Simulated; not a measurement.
**6-layer 2H-WSTe (2H stacking) in a perpendicular field**

Wanted: the out-of-plane response of the 6-layer 2H-WSTe (2H stacking). A positive field points along +c.

Main program and level: unnamed code; plane-wave DFT, PBE-D3(BJ), built-in PAW.

This is a report of a sequence of runs, with most program output left out.

In doubt: warnings of the run leave room for a lower electronic state (step 2), so energies may not be the lowest and differences between runs may mislead.

## (1) Set-up

The cell holds 18 atoms: 6 Te, 6 W and 6 S. Cell: a = 3.365 Å, b = 3.365 Å, c = 107.032 Å, α = 90.0°, β = 90.0°, γ = 120.0°. Regions: layer 1: 2H-WSTe, 3 atoms (1 Te, 1 W and 1 S); layer 2: 2H-WSTe, 3 atoms (1 Te, 1 W and 1 S); layer 3: 2H-WSTe, 3 atoms (1 Te, 1 W and 1 S); layer 4: 2H-WSTe, 3 atoms (1 Te, 1 W and 1 S); layer 5: 2H-WSTe, 3 atoms (1 Te, 1 W and 1 S); layer 6: 2H-WSTe, 3 atoms (1 Te, 1 W and 1 S). Vacuum lies along c.

## (2) Relaxation

The starting cell is a guess, so the in-plane lattice and the atoms are relaxed first, with the slab cut off from its images along the normal.

Contents of input.yaml:

```yaml
crystal:
  lattice:
    - [3.365, 0.0, 0.0]
    - [-1.6825, 2.9141754837, 0.0]
    - [0.0, 0.0, 107.0319011474]
  atoms:
    - { symbol: Te, position: [0.3333333333, 0.6666666667, 0.3223338054] }
    - { symbol: W, position: [0.0, 0.0, 0.3419179548] }
    - { symbol: S, position: [0.3333333333, 0.6666666667, 0.3570304721] }
    - { symbol: Te, position: [0.0, 0.0, 0.3864609499] }
    - { symbol: W, position: [0.3333333333, 0.6666666667, 0.4060450992] }
    - { symbol: S, position: [0.0, 0.0, 0.4211576165] }
    - { symbol: Te, position: [0.3333333333, 0.6666666667, 0.4505880944] }
    - { symbol: W, position: [0.0, 0.0, 0.4701722438] }
    - { symbol: S, position: [0.3333333333, 0.6666666667, 0.4852847611] }
    - { symbol: Te, position: [0.0, 0.0, 0.5147152389] }
    - { symbol: W, position: [0.3333333333, 0.6666666667, 0.5342993882] }
    - { symbol: S, position: [0.0, 0.0, 0.5494119056] }
    - { symbol: Te, position: [0.3333333333, 0.6666666667, 0.5788423835] }
    - { symbol: W, position: [0.0, 0.0, 0.5984265328] }
    - { symbol: S, position: [0.3333333333, 0.6666666667, 0.6135390501] }
    - { symbol: Te, position: [0.0, 0.0, 0.6429695279] }
    - { symbol: W, position: [0.3333333333, 0.6666666667, 0.6625536773] }
    - { symbol: S, position: [0.0, 0.0, 0.6776661946] }
  periodic: [true, true, false]
kpoints:
  mp_grid: { grid: [12, 12, 1] }
hamiltonian:
  xc: pbe
  dispersion: d3bj
scf:
  occupations: { method: fermi_dirac, width: 0.05 }
  convergence: { dr2_threshold: 1.0e-09 }
relax:
  f_tol: 0.004
  max_steps: 90
  cell: {}
output:
  write_potential: true
  write_density: true
  volumetric_format: npy
```

Command:

```bash
> dft run input.yaml --threads 4 --pin off --max-ram 16384MiB --backend cpu --events-out ev --progress --plain --runs-dir out
```

Run time: 64 min. Hardware: 4 threads of Arm Neoverse V1, shared host; peak memory 6.1 GiB.

Step by step:

```
step  energy less that of the first step (eV)  largest force component (eV/Å)  volume (Å³)
   1                                   0.0000                          2.1394      1049.58
   2                                  -2.0770                          1.0297      1016.79
   3                                  -2.3012                          0.1949      1022.60
   4                                  -2.3536                          0.0857      1018.44
   5                                  -2.4000                          0.1223      1024.20
   6                                  -2.4406                          0.0513      1017.34
   7                                  -2.4699                          0.0384      1021.90
   8                                  -2.4626                          0.1275      1026.55
   9                                  -2.4774                          0.0214      1021.63
  10                                  -2.4795                          0.0221      1024.25
  11                                  -2.4750                          0.0896      1022.66
  12                                  -2.4808                          0.0100      1022.95
  13                                  -2.4808                          0.0042      1022.92
  14                                  -2.4807                          0.0059      1023.27
  15                                  -2.4808                          0.0023      1022.92
  16                                  -2.4808                          0.0021      1022.92
 17*                                  -2.4788                          0.0021      1022.92
```

Relaxation steps marked * repeat the geometry before them on a plane-wave basis chosen anew for their cell, so energy and pressure can jump there. Relaxation steps 8, 11, 14 were tried and not accepted.

The run keeps the 6 symmetry operations that it works with, so distortions that break them were not tested.

```csv
cell as run,before,after,change
a (Å),3.365,3.322,-1.3 %
b (Å),3.365,3.322,-1.3 %
```

The atoms that moved most (Å, along periodic axes as changes of fractional coordinates times the final cell, across vacuum about the mean position):

```
atom     dx     dy      dz  length
 S18  0.000  0.000  -1.225   1.225
 Te1  0.000  0.000   1.223   1.223
 W17  0.000  0.000  -1.087   1.087
  W2  0.000  0.000   1.056   1.056
  S3  0.000  0.000   0.925   0.925
Te16  0.000  0.000  -0.919   0.919
 Te4  0.000  0.000   0.809   0.809
 S15  0.000  0.000  -0.793   0.793
```

Numbers from this step:

```yaml
energy_at_zero_smearing: -109616.0188 eV
```

The lattice constant a goes from 3.365 to 3.322 Å.

## (3) Atoms held, field 0, start network

A sawtooth potential applies the field, turning back in the middle of the vacuum. With the dipole correction the typed value is the field outside the slab. The induced dipole is small, so the SCF threshold is tight.

The cell differs from the one that the last finished run ended in (c 107.032 → 53.584 Å).

Contents of input.yaml:

```yaml
crystal:
  lattice:
    - [3.3219906132, 0.0, 0.0]
    - [-1.6609953066, 2.8769282622, 0.0]
    - [0.0, 0.0, 53.5838437037]
  atoms:
    - { symbol: Te, position: [0.3333333333, 0.6666666667, 0.1679610752] }
    - { symbol: W, position: [0.0, 0.0, 0.2039497833] }
    - { symbol: S, position: [0.3333333333, 0.6666666667, 0.2316879618] }
    - { symbol: Te, position: [0.0, 0.0, 0.2883180677] }
    - { symbol: W, position: [0.3333333333, 0.6666666667, 0.3242690503] }
    - { symbol: S, position: [0.0, 0.0, 0.3519758026] }
    - { symbol: Te, position: [0.3333333333, 0.6666666667, 0.4083243827] }
    - { symbol: W, position: [0.0, 0.0, 0.444264926] }
    - { symbol: S, position: [0.3333333333, 0.6666666667, 0.4719695213] }
    - { symbol: Te, position: [0.0, 0.0, 0.5283526983] }
    - { symbol: W, position: [0.3333333333, 0.6666666667, 0.5642934633] }
    - { symbol: S, position: [0.0, 0.0, 0.5919942255] }
    - { symbol: Te, position: [0.3333333333, 0.6666666667, 0.6483861763] }
    - { symbol: W, position: [0.0, 0.0, 0.6843467413] }
    - { symbol: S, position: [0.3333333333, 0.6666666667, 0.7119942043] }
    - { symbol: Te, position: [0.0, 0.0, 0.7684407819] }
    - { symbol: W, position: [0.3333333333, 0.6666666667, 0.8044216113] }
    - { symbol: S, position: [0.0, 0.0, 0.8320389248] }
kpoints:
  mp_grid: { grid: [18, 18, 1] }
  band_path:
    path: [[0, 0, 0], [0.5, 0, 0], [0.33333333, 0.33333333, 0], [0, 0, 0]]
    npoints: 16
hamiltonian:
  xc: pbe
  dispersion: d3bj
scf:
  occupations: { method: fermi_dirac, width: 0.02585 }
  convergence: { dr2_threshold: 1.0e-10 }
efield:
  axis: 3
  dipole_correction: true
  ramp_position: 0.97
  ramp_width: 0.06
  amplitude: 0
output:
  dos: { projected: true, e_range: [-6, 5] }
  write_potential: true
  write_density: true
  volumetric_format: npy
  elf: true
```

Run time: 5.4 min. Hardware: 4 threads; peak memory 3.6 GiB.

Numbers from this step:

- energy at zero smearing: -109616.0234 eV
- work function, upper face: 5.694 eV
- work function, lower face: 3.108 eV
- dipole along the normal: -0.1366 e·Å
- step between the vacuum levels: 2.585 eV

Running mean over a fixed 2.5 Å (it still follows the layers) of the planar mean; the ramp of the sawtooth is left out. The electron's electrostatic potential energy less the Fermi level by z:

z (Å), electron's electrostatic potential energy less the Fermi level (eV) and a bar from the least value:
```
        4        3.1 #########################
        5        3.1 #########################
        6        3.0 #########################
        7        1.8 #######################
        8       -0.9 ##################
        9       -4.3 ############
       10       -8.8 ####
       11      -11.1 
       12       -9.4 ###
       13       -3.1 ##############
       14       -1.1 ##################
       15       -2.4 ################
       16       -6.5 ########
       17      -10.3 #
       18      -11.0 
       19       -5.1 ###########
       20       -1.5 #################
       21       -0.8 ##################
       22       -4.2 ############
       23       -8.8 ####
       24      -10.7 #
       25       -8.1 #####
       26       -2.2 ################
       27       -0.5 ###################
       28       -2.5 ###############
       29       -6.7 ########
       30      -10.1 ##
       31      -10.3 #
       32       -3.9 #############
       33       -1.0 ##################
       34       -0.8 ##################
       35       -4.5 ############
       36       -9.0 ####
       37      -10.5 #
       38       -6.7 ########
       39       -1.4 #################
       40        0.2 ####################
       41       -2.4 ################
       42       -6.7 ########
       43       -9.7 ###
       44       -9.1 ####
       45       -2.1 ################
       46        3.0 #########################
       47        5.5 ##############################
       48        5.7 ##############################
       49        5.7 ##############################
```

The density of states has structure finer than the step of the table below, so its rows give means over 0.25 eV, whole bins alone (the curve runs from -6 to 1.99 eV). Peaks (eV: height): -5.170: 28.1, -4.680: 21.6, -4.430: 27.5, -2.940: 20.4, -1.310: 23.1, 1.750: 23.2, 1.910: 22.6.

Density of states against energy, zero at the Fermi level; means over each step:

```csv
energy (eV),density of states (states/eV a cell)
-5.75,11.1
-5.50,12.6
-5.25,14.1
-5.00,12.9
-4.75,13.4
-4.50,15.2
-4.25,14.0
-4.00,16.9
-3.75,13.8
-3.50,15.0
-3.25,14.1
-3.00,12.5
-2.75,14.3
-2.50,13.8
-2.25,12.6
-2.00,13.2
-1.75,14.7
-1.50,11.7
-1.25,12.9
-1.00,11.9
-0.75,4.83
-0.50,6.32
-0.25,2.28
0.00,1.62
0.25,3.31
0.50,4.04
0.75,6.93
1.00,11.5
1.25,13.5
1.50,15.5
1.75,17.5
```

Projected DOS per atom over height of the atomic layer and energy from the Fermi level. Layers: Te W S Te W S Te W S Te W S Te W S Te W S from below.

Ten even steps from '0' (0.00 states/eV) to '9' (3.12 states/eV), each cell a mean:
```
041142172291171140
032291161130140020
291140140140130000
130140030010000000
150010000000000000
010000000000000000
000000000000000272
000000000010141120
000010141272241140
010262241130140121
262130140130221422
130130221221322311
130221322422422111
110422422211110133
422211100111133235
311111133133134112
122133234234123234
133234122122123112
223123123223122111
222223223112112223
223112112112112222
112111112223223211
```
Columns: height of the atomic layer (Å) from 9 to 44.6 (not evenly spaced); rows upwards: energy from the Fermi level (eV) from -5.96 to 1.96.

Electronic bands along the path, in eV, zero at the Fermi level:

```csv
point,band 105,band 106,band 107,band 108,band 109,band 110,band 111,band 112
Γ,-0.40,-0.24,-0.08,0.18,1.41,1.41,1.74,1.74
halfway,-1.35,-1.14,-0.99,-0.70,0.28,0.76,1.01,1.11
M,-1.17,-0.98,-0.91,-0.56,0.80,1.04,1.30,1.38
halfway,-1.15,-0.97,-0.77,-0.34,0.58,0.93,1.14,1.32
K,-1.01,-0.83,-0.65,-0.24,0.16,0.51,0.70,0.88
halfway,-1.27,-1.09,-0.90,-0.43,0.02,0.41,0.65,0.87
Γ,-0.40,-0.24,-0.08,0.18,1.41,1.41,1.74,1.74
```

ELF in the ca plane at fractional y = 0.667, with atoms of Te and S and W within 0.2 Å of it. It is the smooth field of the valence electrons, not physical close to the nuclei.

Ten even steps from '0' (0.00) to '9' (0.92), each cell a mean:
```
00000000000000001234443223223321014665555433
00000000000000000123332123212210015765455433
00000000000000124555554222235653103665565322
00000000000001367764456422378888511345553345
00000000000013688741135422587589820123433566
00000000000014788620014422573069930011223732
00000000000013688630024422575279930012333654
00000000000002578753345522478899611234543466
00000000000000246765555322257876202555554222
```
Columns run along c (16.0 Å, from fractional 0.04 to 0.34 of the cell), rows up along a (3.3 Å). Atoms in or near the plane, at fractional coordinates: Te at (0.17, 0.33), S at (0.23, 0.33), W at (0.32, 0.33).

Electrostatic potential energy in the ca plane at fractional y = 0.667, with atoms of Te and S and W within 0.2 Å of it. With pseudopotentials it is smooth inside the atoms' cores, unlike the true potential.

Ten even steps from '0' (-34 eV) to '9' (13 eV), each cell a mean:
```
99999999999999888876568899999986557888888878
99999999999999999876568999999986557899998778
99999999999998778887678889999987667887788888
99999999999986555788887656899998888753247899
99999999999866997588885111599999998610005899
99999999999858999579983121389999998500003799
99999999999857998579984111489999998500003899
99999999999975675688887324799999888730026899
99999999999987656887778878999998778876578889
```
Columns run along c (16.0 Å, from fractional 0.07 to 0.37 of the cell; values clipped at the 3rd and 97th percentile), rows up along a (3.3 Å). Atoms in or near the plane, at fractional coordinates: Te at (0.17, 0.33), S at (0.23, 0.33), W at (0.32, 0.33).

Valence density in the ca plane at fractional y = 0.667, with atoms of Te and S and W within 0.2 Å of it. It is the smooth field of the valence electrons, not physical close to the nuclei.

Ten steps, logarithmic in the rise over the least value, from '0' (0 e/Å³) to '9' (14 e/Å³), each cell a mean:
```
00000000000000000112222233322110001233332222
00000000000000000011222234321110001233332222
00000000000000000122222233322221001223322222
00000000000000001234543222234432100122222455
00000000000000001368863222344443210011223677
00000000000000012479984222344244210011124777
00000000000000002379974222344344210011224677
00000000000000001346653222234443110112223566
00000000000000001123332222233321101122322333
```
Columns run along c (16.0 Å, from fractional 0.04 to 0.34 of the cell), rows up along a (3.3 Å). Atoms in or near the plane, at fractional coordinates: Te at (0.17, 0.33), S at (0.23, 0.33), W at (0.32, 0.33).

The work function of the upper face is 5.69 eV.

## (4) Single point, field 0.1 V/Å

input.yaml, as its differences from that of step 3:

```diff
@@ -40,5 +40,4 @@
   ramp_width: 0.06
-  amplitude: 0
+  amplitude: 0.1
 output:
-  dos: { projected: true, e_range: [-6, 5] }
   write_potential: true
@@ -46,2 +45 @@
   volumetric_format: npy
-  elf: true
```

Wall time 5.3 min (4 threads); peak memory 3.4 GiB; 21 min of CPU time.

The dipole is 0.0645 e·Å, 0.201 e·Å from its value without field.

## (5) Single point, field -0.1 V/Å

input.yaml, as its differences from that of step 4:

```diff
@@ -40,3 +40,3 @@
   ramp_width: 0.06
-  amplitude: 0.1
+  amplitude: -0.1
 output:
```

It took 5.1 min on 4 threads; peak memory 3.4 GiB.

The dipole is -0.337 e·Å, -0.201 e·Å from its value without field.

## (6) Single point, field 0.2 V/Å

input.yaml, as its differences from that of step 5:

```diff
@@ -40,3 +40,3 @@
   ramp_width: 0.06
-  amplitude: -0.1
+  amplitude: 0.2
 output:
```

The job ended after 5.1 min (4 threads; peak memory 3.4 GiB).

The dipole is 0.266 e·Å, 0.402 e·Å from its value without field.

## (7) Single point, field 0.3 V/Å

input.yaml, as its differences from that of step 6:

```diff
@@ -40,3 +40,3 @@
   ramp_width: 0.06
-  amplitude: 0.2
+  amplitude: 0.3
 output:
```

It took 5.2 min on 4 threads; peak memory 3.4 GiB; 21 min of CPU time.

The dipole is 0.467 e·Å, 0.603 e·Å from its value without field.

## (8) Response, atoms held

This step: plane-wave DFT, PBE-D3(BJ), built-in PAW; response to a field along the normal, atoms held.

The dipoles give the slope, and the difference of two potentials shows where the field is screened.

This step gave:

* equivalent conductor thickness p/(ε₀AE): 38.05 Å
* distance between the outer atoms: 35.58 Å

The dipole of the cell by applied field:

```
applied field (V/Å)  dipole of the cell (e·Å)
             -0.100                    -0.337
              0.000                    -0.137
              0.100                    0.0645
              0.200                     0.266
              0.300                     0.467
```

Local field over the applied field, running mean. From the potentials at -0.1 and 0.1 V/Å; running mean over 2.8 Å. Table of local field over applied field by z:

z (Å), local field over applied field and a bar from the least value:
```
        6      0.921 ############################
        8      0.357 ###########
       10      0.019 #
       12      0.011 #
       14      0.013 #
       16      0.002 
       18      0.001 
       20     -0.001 
       22      0.000 
       24      0.000 
       26     -0.001 
       28      0.000 
       30      0.000 
       32      0.000 
       34      0.000 
       36      0.000 
       38     -0.003 
       40     -0.009 
       42      0.003 
       44      0.067 ##
       46      0.617 ###################
       48      0.984 ##############################
```

The induced electron density oscillates, so the rows of the table below give means over windows of 2 Å about each position, cut where the curve ends. Its maxima inside the range that stand out by 2 % of the span (Å: e/Å³ per V/Å): 7.7: 0.00357, 10.9: 9.1e-4, 11.9: 4.8e-5, 14.3: 1.3e-4, 42.7: 2.4e-4, 43.5: 0.00127, 44.7: -2.8e-4. Its minima: 10.1: -8.6e-4, 11.5: -1.4e-4, 12.8: -1.5e-4, 42.1: -2.7e-4, 43.0: -7.2e-4, 44.2: -0.00138, 45.5: -0.00386.

Electrons, planar mean, per unit field. The induced electron density by z; means over each step:

z (Å), induced electron density (e/Å³ per V/Å) and a bar from the least value:
```
        6    0.00055 ###################
        8    0.00215 ##############################
       10    0.00002 ###############
       12    0.00002 ###############
       14    0.00003 ###############
       16    0.00000 ###############
       18    0.00001 ###############
       20    0.00000 ###############
       22    0.00000 ###############
       24    0.00000 ###############
       26    0.00000 ###############
       28    0.00000 ###############
       30    0.00000 ###############
       32    0.00000 ###############
       34    0.00000 ###############
       36    0.00000 ###############
       38    0.00002 ###############
       40    0.00001 ###############
       42   -0.00008 ###############
       44   -0.00033 #############
       46   -0.00223 
       48   -0.00013 ##############
```

By hand: between -0.1 and 0.1 V/Å the dipole changes by 0.4019 e·Å, a slope of 2.010 e·Å²/V. A perfect conductor of thickness t has p = ε₀AEt, so t = 180.95 × 2.010 / 9.557 = 38.05 Å (e/ε₀ = 180.95 V·Å, A in Å²).

The induced dipole is that of a conductor 38.05 Å thick.

## (9) Outcome

* gap without field: none
* work function, upper face: 5.69 eV
* step between the vacuum levels: 2.59 eV
* equivalent conductor thickness, atoms held: 38.1 Å

What this shows: The induced dipole equals that of a perfect conductor 38.05 Å thick, while the outer atoms lie 35.58 Å apart. The two faces differ: the vacuum level above lies 2.59 eV higher than the one below. There is no gap over 0.03 eV, with or without the field. The main runs have no spin polarisation; a magnetic state could lie lower and would change these results. Spin-orbit coupling is left out, which matters for the bands of elements this heavy. The program flags that a lower electronic or magnetic state may exist in some of these runs, so differences between them are in doubt.

[Logs are printed without paths, hosts, clocks, repeated set-up lines and the standing remarks that a program may print on its own settings, such as how far it seeks lower states.]

[Hosts, paths, dates, database ids (printed as entryN), source tags and the programs' standing remarks are cut or masked in the printed files.]

[Maps of the electrostatic potential energy from the program leave out the sawtooth potential of an applied field or a dipole correction, so their vacuum need not be flat; planar profiles and work functions include it.]

[The density of states shown here was stored with 400 of the rows of the run's finer table, so its peaks can read low, often by over a quarter, or be missed, and its means over a window can be off by a tenth or more.]
